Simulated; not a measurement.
**P chain started as a strip of triangles: one chain at several levels of theory**

How many channels does the P chain started as a strip of triangles carry, and how sure is the answer?

Calculated with an electronic-structure code; DFT PBE, plane waves, PAW; relaxation of a chain's period, in the first sound run; inputs show where later runs differ.

**1. Starting point**

The cell holds 2 atoms: 2 P. Its edges and angles: a = 9.000 Å, b = 7.500 Å, c = 2.094 Å, α = 90.0°, β = 90.0°, γ = 90.0°. Vacuum lies along a and b. The structure's axis is c.

**2. Relaxing the period, level PBE, cutoff 420 eV**

Band widths follow the bond lengths, so the chain is relaxed first. The atoms and the third cell vector are free; the box across stays fixed as vacuum. Moments are seeded so that a magnetic state can form if it lies lower. A Fermi-Dirac smearing is set since the result may be a metal. The pressure printed is a third of the stress's trace over the whole box, vacuum included; only the stress along the axis is relaxed.

Contents of input.yaml:

```yaml
crystal:
  lattice:
    - [9.0, 0.0, 0.0]
    - [0.0, 7.5, 0.0]
    - [0.0, 0.0, 2.09399]
  atoms:
    - { symbol: P, position: [0.400608889, 0.5, 0.0], spin: 0.3 }
    - { symbol: P, position: [0.599391111, 0.5, 0.5], spin: 0.3 }
magnetization:
  spin_polarized: true
kpoints:
  mp_grid: { grid: [1, 1, 39] }
scf:
  occupations: { method: fermi_dirac, width: 0.05 }
hamiltonian:
  xc: pbe
relax:
  cell: { fix: [a, b, alpha, beta, gamma] }
  max_steps: 60
```

Launch:

```
$ dft run input.yaml --threads 4 --pin off --max-ram 8192MiB --backend cpu --events-out ev --progress --plain --runs-dir out
```

Numbers of over 12 decimals in the logs are rounded to 6 here.

The program printed:

```text
Engine: dft, aarch64-unknown-linux-gnu
Pseudopotentials: kind: paw
Pseudopotential: P, paw, valence charge 5, recommended cutoff 420 eV (normal), P.paw
Functional definition: PBE
  parameter kappa = 0.804
  parameter beta = 0.066725
  exchange = pbe_x(kappa = kappa, mu = beta*pi^2/3)
  correlation = pbe_c(beta = beta)
Crystal: 2 atoms, lattice volume = 141.344 Å³
Basis set: ecut = 420 eV, 2781 PW (Γ), exchange–correlation on 128×108×30 points (8 copies of the dense FFT grid, shifted against one another)
Bands: 10, of which v1, the nominal top of the filled ones, is band 5 counted from 1 (4 counted from 0)
Symmetry: 8 space group operations
Space group: Pmma (ITA 51), of the structure as read, at distance tolerance 5.2e-5 Å
Magnetic group: BNS 51.289 (UNI 387), of the structure as read, at distance tolerance 5.2e-5 Å
k-points: 20 of 39
Non-local potential: P, projectors of the file, l = 0: 2, l = 1: 2, l = 2: 2
PAW form: soft (Blöchl's): semilocal exchange-correlation on the pseudo side does not see the compensation charge
PAW one-centre angular grid: P, 110 points (default); XC on 64 Gauss nodes
Initial density: superposition of atomic densities (neutral atoms: chi_scale 0, normalization atom)
Starting moments: Σ|m| = 0.6 μB on 2 of 2 sites
Initial wavefunctions: pseudopotential atomic-orbital guess
Functional: x = pbe(κ = 0.804, μ = 0.219515), c = pbe(β = 0.066725)
SCF iter   1: F=—  HF=-1508.808947 eV  |F-HF|=—  |Δ(HF+E_count)|=         —  Δρ=1.27e-2 (↑8.59e-3 ↓1.27e-2)  dr2=1.31e0  dr2_m=2.44e-2  M=0.122 μB ∫|m|=0.122 μB  β_m=0.30  ethr=3.10e-3  ⟨swp⟩=9.2  Hψ=4094  notcnv=0
preconditioner: auto → none  [insulator: Δε(μ)=0.192 eV  Ē_g=10.014 eV  σ=0.050 eV  W_gap=0.53  n_scr=16 (ndim 8)  ℏωp=9.1 eV  f_vac=0.568  D(μ)=0.81/eV (n_scr^D=4)  ε∞_Penn≈1.8]
SCF iter   2: F=—  HF=-1508.418099 eV  |F-HF|=—  |Δ(HF+E_count)|=   3.91e-1  Δρ=6.31e-3 (↑4.65e-3 ↓6.31e-3)  dr2=1.67e-1  dr2_m=1.04e-2  M=0.140 μB ∫|m|=0.141 μB  β_m=0.30  ethr=3.10e-3  ⟨swp⟩=3.8  Hψ=1158  notcnv=0  defer=19
preconditioner: auto → LDOS  [metal: Δε(μ)=0.119 eV  Ē_g=9.767 eV  σ=0.050 eV  W_gap=0.44  n_scr=16 (ndim 8)  ℏωp=9.2 eV  f_vac=0.582  D(μ)=1.01/eV (n_scr^D=8)]
spin=Collinear: LDOS preconditioning applied to the charge; magnetization (m = ρ↑ − ρ↓) channel mixes plain (no charge-response kernel on spin).
SCF iter   3: F=—  HF=-1508.375534 eV  |F-HF|=—  |Δ(HF+E_count)|=   4.26e-2  Δρ=3.23e-3 (↑2.96e-3 ↓3.23e-3)  dr2=3.00e-2  dr2_m=4.65e-3  M=0.148 μB ∫|m|=0.149 μB  β_m=0.30  ethr=1.67e-3  ⟨swp⟩=3.2  Hψ=756  notcnv=0  defer=19
SCF iter   4: F=—  HF=-1508.370894 eV  |F-HF|=—  |Δ(HF+E_count)|=   4.64e-3  Δρ=1.92e-3 (↑1.70e-3 ↓1.92e-3)  dr2=4.04e-3  dr2_m=3.54e-3  M=0.113 μB ∫|m|=0.113 μB  β_m=0.30  ethr=3.00e-4  ⟨swp⟩=3.4  Hψ=862  notcnv=0  defer=19
SCF iter   5: F=—  HF=-1508.373657 eV  |F-HF|=—  |Δ(HF+E_count)|=   2.76e-3  Δρ=1.55e-3 (↑1.55e-3 ↓1.16e-3)  dr2=3.91e-3  dr2_m=2.07e-3  M=0.100 μB ∫|m|=0.100 μB  β_m=0.30  ethr=4.04e-5  ⟨swp⟩=2.9  Hψ=904  notcnv=0  defer=18
SCF iter   6: F=—  HF=-1508.374073 eV  |F-HF|=—  |Δ(HF+E_count)|=   4.16e-4  Δρ=1.08e-3 (↑1.01e-3 ↓1.08e-3)  dr2=1.33e-4  dr2_m=1.40e-3  M=0.085 μB ∫|m|=0.085 μB  β_m=0.30  ethr=3.91e-5  ⟨swp⟩=2.5  Hψ=758  notcnv=0  defer=17
SCF iter   7: F=—  HF=-1508.374952 eV  |F-HF|=—  |Δ(HF+E_count)|=   8.79e-4  Δρ=8.63e-4 (↑8.63e-4 ↓8.35e-4)  dr2=2.00e-5  dr2_m=9.30e-4  M=0.072 μB ∫|m|=0.073 μB  β_m=0.30  ethr=1.33e-6  ⟨swp⟩=2.7  Hψ=703  notcnv=0  defer=17
SCF iter   8: F=—  HF=-1508.375564 eV  |F-HF|=—  |Δ(HF+E_count)|=   6.12e-4  Δρ=7.11e-4 (↑6.89e-4 ↓7.11e-4)  dr2=6.79e-6  dr2_m=6.33e-4  M=0.061 μB ∫|m|=0.062 μB  β_m=0.30  ethr=2.00e-7  ⟨swp⟩=2.2  Hψ=701  notcnv=0  defer=17
Mixer restart at iter 8: flushing history
spin-set hold released at iteration 8 (site moments contracting): the magnetisation degrees of freedom join the quasi-Newton model from the next iteration; the mixer history was flushed
SCF iter   9: F=—  HF=-1508.375969 eV  |F-HF|=—  |Δ(HF+E_count)|=   4.05e-4  Δρ=5.89e-4 (↑5.76e-4 ↓5.89e-4)  dr2=2.47e-6  dr2_m=4.39e-4  M=0.052 μB ∫|m|=0.052 μB  β_m=0.45  ethr=6.79e-8  ⟨swp⟩=2.7  Hψ=612  notcnv=0  defer=17
SCF iter  10: F=—  HF=-1508.376793 eV  |F-HF|=—  |Δ(HF+E_count)|=   8.24e-4  Δρ=2.05e-4 (↑2.05e-4 ↓2.05e-4)  dr2=2.24e-6  dr2_m=5.42e-5  M=0.019 μB ∫|m|=0.019 μB  β_m=0.62  ethr=2.47e-8  ⟨swp⟩=3.7  Hψ=872  notcnv=0  defer=17
SCF iter  11: F=—  HF=-1508.376918 eV  |F-HF|=—  |Δ(HF+E_count)|=   1.25e-4  Δρ=3.29e-5 (↑3.03e-5 ↓3.29e-5)  dr2=2.79e-7  dr2_m=1.22e-6  M=0.002 μB ∫|m|=0.002 μB  β_m=0.67  ethr=2.24e-8  ⟨swp⟩=3.7  Hψ=783  notcnv=0  defer=17
SCF iter  12: F=—  HF=-1508.376921 eV  |F-HF|=—  |Δ(HF+E_count)|=   2.94e-6  Δρ=1.53e-5 (↑1.23e-5 ↓1.53e-5)  dr2=6.08e-8  dr2_m=2.43e-7  M=0.000 μB ∫|m|=0.001 μB  β_m=0.84  ethr=1.00e-9  ⟨swp⟩=6.0  Hψ=1512  notcnv=0
SCF iter  13: F=—  HF=-1508.376922 eV  |F-HF|=—  |Δ(HF+E_count)|=   6.87e-7  Δρ=2.62e-6 (↑2.62e-6 ↓1.87e-6)  dr2=2.40e-8  dr2_m=2.80e-9  M=-0.000 μB ∫|m|=0.000 μB  β_m=0.85  ethr=6.08e-10  ⟨swp⟩=5.9  Hψ=1440  notcnv=0
SCF iter  14: F=—  HF=-1508.376922 eV  |F-HF|=—  |Δ(HF+E_count)|=   2.17e-9  Δρ=8.85e-7 (↑8.85e-7 ↓4.53e-7)  dr2=5.06e-10  dr2_m=4.98e-10  M=-0.000 μB ∫|m|=0.000 μB  β_m=0.92  ethr=2.40e-10  ⟨swp⟩=4.0  Hψ=1116  notcnv=0
SCF iter  15: F=—  HF=-1508.376922 eV  |F-HF|=—  |Δ(HF+E_count)|=   1.33e-9  Δρ=1.55e-7 (↑1.55e-7 ↓1.38e-7)  dr2=7.02e-12  dr2_m=2.65e-11  M=0.000 μB ∫|m|=0.000 μB  β_m=0.96  ethr=5.06e-12  ⟨swp⟩=3.4  Hψ=987  notcnv=0
SCF iter  16: F=-1508.376922 eV  HF=-1508.376922 eV  |F-HF|=1.14e-12  |Δ(HF+E_count)|=  9.12e-11  Δρ=4.18e-8 (↑2.97e-8 ↓4.18e-8)  dr2=3.79e-12  dr2_m=1.01e-12  M=0.000 μB ∫|m|=0.000 μB  ethr=1.00e-12  ⟨swp⟩=2.5  Hψ=785  notcnv=0
WARN: the starting moments were not kept: the SCF closed with an absolute magnetisation of 1.9e-6 μB, where they sum to 0.6 μB in size (2 sites). That is at most 0.1 of that sum. Measured as dr2_m measures the in/out step, that magnetisation stands 6.5e-13 eV from none, at or under the dr2_threshold of 1.0e-7 eV: it is no larger than a step whose dr2_m would equal this threshold. The system may hold no moment; this S [...]
SCF 1 converged in 16 iterations: F = -1508.376922 eV  dr2 = 3.79e-12
  greatest PAW one-centre occupation: 0.825 electrons in one spin orbital (limit 2), on the P atom at site 1 (counted from 0), in its partial waves of l = 0
[...]
relax step   4: F+E_penalty+E_count = -1509.50196390 eV  Δ(F+E_penalty+E_count) = -2.779e-2 eV  max|allowed force component| = 2.846e-1 eV/Å  Δτ_max = 0.0474 Å  P = -0.599 GPa  Ω = 156.963 Å³  energy of the carried Pulay correction = -8.104e-4 eV  fix = [a, b, alpha, beta, gamma]  reactions: a -0.706, b +0.141 GPa  (8 SCF iters, dr2 threshold 2.00e-7 eV, accepted)
[...]
relax step   5: F+E_penalty+E_count = -1509.51292614 eV  Δ(F+E_penalty+E_count) = -1.096e-2 eV  max|allowed force component| = 2.653e-2 eV/Å  Δτ_max = 0.0136 Å  P = -0.063 GPa  Ω = 155.451 Å³  energy of the carried Pulay correction = -7.357e-4 eV  fix = [a, b, alpha, beta, gamma]  reactions: a -0.032, b +0.140 GPa  (8 SCF iters, dr2 threshold 2.00e-7 eV, accepted)
[...]
relax step   6: F+E_penalty+E_count = -1509.51396644 eV  Δ(F+E_penalty+E_count) = -1.040e-3 eV  max|allowed force component| = 2.828e-2 eV/Å  Δτ_max = 0.0030 Å  P = +0.001 GPa  Ω = 154.873 Å³  energy of the carried Pulay correction = -7.069e-4 eV  fix = [a, b, alpha, beta, gamma]  reactions: a -0.027, b +0.141 GPa  (7 SCF iters, dr2 threshold 2.00e-7 eV, accepted)
[...]
relax step   7: F+E_penalty+E_count = -1509.51388169 eV  Δ(F+E_penalty+E_count) = +8.475e-5 eV  max|allowed force component| = 4.576e-2 eV/Å  Δτ_max = 0.0042 Å  P = +0.038 GPa  Ω = 154.428 Å³  energy of the carried Pulay correction = -6.847e-4 eV  fix = [a, b, alpha, beta, gamma]  (7 SCF iters, dr2 threshold 5.00e-8 eV, rejected (line search))
[...]
relax step   8: F+E_penalty+E_count = -1509.51409780 eV  Δ(F+E_penalty+E_count) = -1.314e-4 eV  max|allowed force component| = 2.367e-3 eV/Å  Δτ_max = 0.0016 Å  P = +0.016 GPa  Ω = 154.692 Å³  energy of the carried Pulay correction = -6.979e-4 eV  fix = [a, b, alpha, beta, gamma]  reactions: a -0.083, b +0.142 GPa  (6 SCF iters, accepted)
Basis set: ecut = 420 eV, 3017 PW (Γ), exchange–correlation on 128×108×32 points (8 copies of the dense FFT grid, shifted against one another)
Initial wavefunctions: pseudopotential atomic-orbital guess (no wavefunctions were taken with the density)
iter 1 solved again at ethr=2.44e-6 eV; its pass at ethr=3.10e-3 eV (dr2=2.44e-4 eV) is discarded
SCF iter   1: F=—  HF=-1509.516390 eV  |F-HF|=—  |Δ(HF+E_count)|=         —  Δρ=5.13e-5 (↑5.13e-5 ↓5.13e-5)  dr2=1.69e-6  dr2_m=8.50e-12  M=-0.000 μB ∫|m|=0.000 μB  β_m=0.30  ethr=2.44e-6  ⟨swp⟩=3.5  Hψ=4858  notcnv=0
eigensolver tolerance schedule: the retry pair's looser diagonalisation over-reported the residual by 143.09 of it (diagonalisation noise at 0.13 of the residual, at the tolerance the schedule requests for it); recorded, not acted on — ethr = c·dr2/N_el stays at c = 1.0e-1
preconditioner: auto → LDOS  [metal: Δε(μ)=0.100 eV  Ē_g=9.272 eV  σ=0.050 eV  W_gap=0.46  n_scr=16 (ndim 8)  ℏωp=9.1 eV  f_vac=0.582  D(μ)=0.95/eV (n_scr^D=4)]
spin=Collinear: LDOS preconditioning applied to the charge; magnetization (m = ρ↑ − ρ↓) channel mixes plain (no charge-response kernel on spin).
SCF iter   2: F=—  HF=-1509.516395 eV  |F-HF|=—  |Δ(HF+E_count)|=   5.12e-6  Δρ=3.64e-5 (↑3.64e-5 ↓3.64e-5)  dr2=8.47e-7  dr2_m=5.43e-12  M=-0.000 μB ∫|m|=0.000 μB  β_m=0.65  ethr=1.69e-8  ⟨swp⟩=2.5  Hψ=612  notcnv=0
SCF iter   3: F=—  HF=-1509.516399 eV  |F-HF|=—  |Δ(HF+E_count)|=   4.72e-6  Δρ=8.82e-7 (↑8.82e-7 ↓8.78e-7)  dr2=1.63e-9  dr2_m=2.40e-13  M=-0.000 μB ∫|m|=0.000 μB  β_m=0.62  ethr=8.47e-9  ⟨swp⟩=2.5  Hψ=592  notcnv=0
SCF iter   4: F=—  HF=-1509.516400 eV  |F-HF|=—  |Δ(HF+E_count)|=   1.83e-7  Δρ=3.94e-7 (↑3.94e-7 ↓3.91e-7)  dr2=3.03e-10  dr2_m=9.23e-14  M=-0.000 μB ∫|m|=0.000 μB  β_m=0.81  ethr=1.63e-11  ⟨swp⟩=3.0  Hψ=684  notcnv=0
SCF iter   5: F=—  HF=-1509.516400 eV  |F-HF|=—  |Δ(HF+E_count)|=   1.06e-9  Δρ=6.83e-8 (↑6.53e-8 ↓6.83e-8)  dr2=5.64e-11  dr2_m=6.36e-15  M=-0.000 μB ∫|m|=0.000 μB  β_m=0.66  ethr=3.03e-12  ⟨swp⟩=2.2  Hψ=587  notcnv=0
SCF iter   6: F=-1509.516400 eV  HF=-1509.516400 eV  |F-HF|=4.09e-12  |Δ(HF+E_count)|=  6.59e-12  Δρ=2.10e-8 (↑2.06e-8 ↓2.10e-8)  dr2=1.64e-12  dr2_m=4.25e-15  M=-0.000 μB ∫|m|=0.000 μB  ethr=1.00e-12  ⟨swp⟩=6.8  Hψ=1645  notcnv=0
the starting moments were not kept: the SCF closed with an absolute magnetisation of 8.9e-8 μB, where they sum to 0.6 μB in size (2 sites). That is at most 0.1 of that sum. Measured as dr2_m measures the in/out step, that magnetisation stands 1.0e-15 eV from none, at or under the dr2_threshold of 2.0e-11 eV: it is no larger than a step whose dr2_m would equal this threshold.
SCF 9 converged in 6 iterations: F = -1509.516400 eV  dr2 = 1.64e-12
relax step   9: F+E_penalty+E_count = -1509.51639955 eV  Δ(F+E_penalty+E_count) = -2.302e-3 eV  max|allowed force component| = 1.890e-3 eV/Å  Δτ_max = 0.0000 Å  P = +0.039 GPa  Ω = 154.692 Å³  fix = [a, b, alpha, beta, gamma]  reactions: a -0.075, b +0.151 GPa  stress off target by 4.11e-2 GPa on what of the cell is left free  SCF on the basis re-selected at this cell (its energy is not comparable with the rows above)  (6 SCF iters)
basis re-selected at this cell: Δ(F+E_penalty+E_count) = -2.302e-3 eV, ΔP = +0.023 GPa vs the last step (what re-selecting the basis moved, of the pressure what is left beyond the Pulay correction that the steps carried, after the strain that the cell walked since its last selection, with what the two solves' SCF thresholds leave and, on support functions, any second-order correction that the steps lacked; it is no measure of the basis error at this ecutwfc). The dense FFT grid was sized anew with the basis: this SCF ran on 64×54×16 points, the steps before it on 64×54×15, so part of this shift can come from that change (see relax.cell in the input reference). [rest of the remark cut]
SCF converged after 6 iterations
Magnetization: -0.0000 μB (5.0000 up, 5.0000 down)
Absolute magnetization: 0.0000 μB (∫|ρ↑−ρ↓|, with the PAW one-centre terms)
Spin contamination: 0.0000 ħ² per cell (⟨S²⟩ above its minimum at these occupations)
Per-site moments (μB) at R_I (Å): [(-1.3678676671078392e-8, 0.945343), (-1.3678676664162338e-8, 0.945343)]
Free energy (F): -1509.516400 eV
Harris-Foulkes:  -1509.516400 eV  (|F-HF|=4.09e-12)
Internal energy: -1509.508600 eV  (E = F + TS)
E sigma→0 (E₀):  -1509.512500 eV
Entropy (-TS):   -0.007799 eV (-3.900 meV/atom)
Fermi energy:    -1.826822 eV
--- Per-component energies (eV) ---
  E_band       = -78.236417
  E_kinetic    = 137.854617
  E_local      = -768.399566  (includes V_loc(G=0)·N_el)
  E_nonlocal   = 67.616651
  E_hartree    = 309.081391
  E_xc         = -120.726450
  E_vxc        = -118.478067  (∫ρ·V_xc dr)
  E_paw        = -1138.557209  (= ΣΔE_a)
  E_vpaw       = -14.992825  (= ΣTr[D̂ρ^β])
  E_aug_tail   = 0.000007  (compensation charges beyond the density's cutoff)
  E_ewald      = 3.621959
  E_smearing   = -0.007799  (= −TS)
  E_closure    = 0.000000  (closes the sum)
  Σ components = -1509.516400   (vs F -1509.516400, Δ=0.00e0)
--- Forces (eV/Å), atoms counted from 1 ---
  atom   1  P     -0.00189001     0.00000000    -0.00000000
  atom   2  P      0.00189001    -0.00000000     0.00000000
  max |Σ_I F_I| component: 2.17e-19 eV/Å
--- Stress (GPa, compression-positive) ---
       -0.074975       0.000000       0.000000
        0.000000       0.150918       0.000000
        0.000000       0.000000       0.041082
  P = ⅓ Tr σ = 0.0390 GPa (0.390 kbar)
--- Relaxed structure (8 steps of the walk, 7 accepted, 1 SCFs on fresh bases) ---
  F+E_penalty+E_count = -1509.51639955 eV   max|allowed force component| = 1.890e-3 eV/Å   (the final SCF, on the basis selected at the relaxed cell)
  cell:  # Å, volume = 154.6925 Å³
    - [9.0, 0, 0]
    - [0, 7.5, 0]
    - [0, 0, 2.291740]
  atoms:
    - { symbol: P, position: [0.384413, 0.5, 0] }
    - { symbol: P, position: [0.615587, 0.5, 0.500000] }
```

Wall time 11 s (4 threads of Arm Neoverse V2, shared host); peak memory 0.4 GiB; 39 s of CPU time.

Relaxation path:

| step | energy less that of the first step (eV) | largest force component (eV/Å) | pressure (GPa) | volume (Å³) |
| --- | --- | --- | --- | --- |
| 1 | 0.0000 | 4.8702 | 8.38 | 141.34 |
| 2 | -0.8927 | 1.7938 | 3.23 | 148.35 |
| 3 | -1.0973 | 0.7007 | 1.22 | 152.87 |
| 4 | -1.1250 | 0.2846 | -0.60 | 156.96 |
| 5 | -1.1360 | 0.0265 | -0.06 | 155.45 |
| 6 | -1.1370 | 0.0283 | 0.00 | 154.87 |
| 7 | -1.1370 | 0.0458 | 0.04 | 154.43 |
| 8 | -1.1372 | 0.0024 | 0.02 | 154.69 |
| 9* | -1.1395 | 0.0019 | 0.04 | 154.69 |

Relaxation steps marked * repeat the geometry before them on a plane-wave basis chosen anew for their cell, so energy and pressure can jump there. Relaxation step 7 was tried and not accepted.

The run keeps the 8 symmetry operations that it works with, so distortions that break them were not tested.

| cell as run | before | after | change |
| --- | --- | --- | --- |
| c (Å) | 2.094 | 2.292 | +9.4 % |

The atoms that moved most (Å, along periodic axes as changes of fractional coordinates times the final cell, across vacuum about the mean position):

| atom | dx | dy | dz | length |
| --- | --- | --- | --- | --- |
| P1 | -0.146 | 0.000 | 0.000 | 0.146 |
| P2 | 0.146 | 0.000 | 0.000 | 0.146 |

The relaxed structure:

```xyz
2
Lattice="9.0000 0.0000 0.0000 0.0000 7.5000 0.0000 0.0000 0.0000 2.2917" Properties=species:S:1:pos:R:3
P     3.4597    3.7500    0.0000
P     5.5403    3.7500    1.1459
```

Numbers from this step:

- energy at zero smearing: -1509.5125 eV
- cell length along the wire: 2.292 Å

The cell's length comes to 2.292 Å with no moment.

(Part 1 of 4 ends here.)

[Logs are printed without paths, hosts, clocks, repeated set-up lines and the standing remarks that a program may print on its own settings, such as how far it seeks lower states.]

[Hosts, paths, dates, database ids (printed as entryN), source tags and the programs' standing remarks are cut or masked in the printed files.]
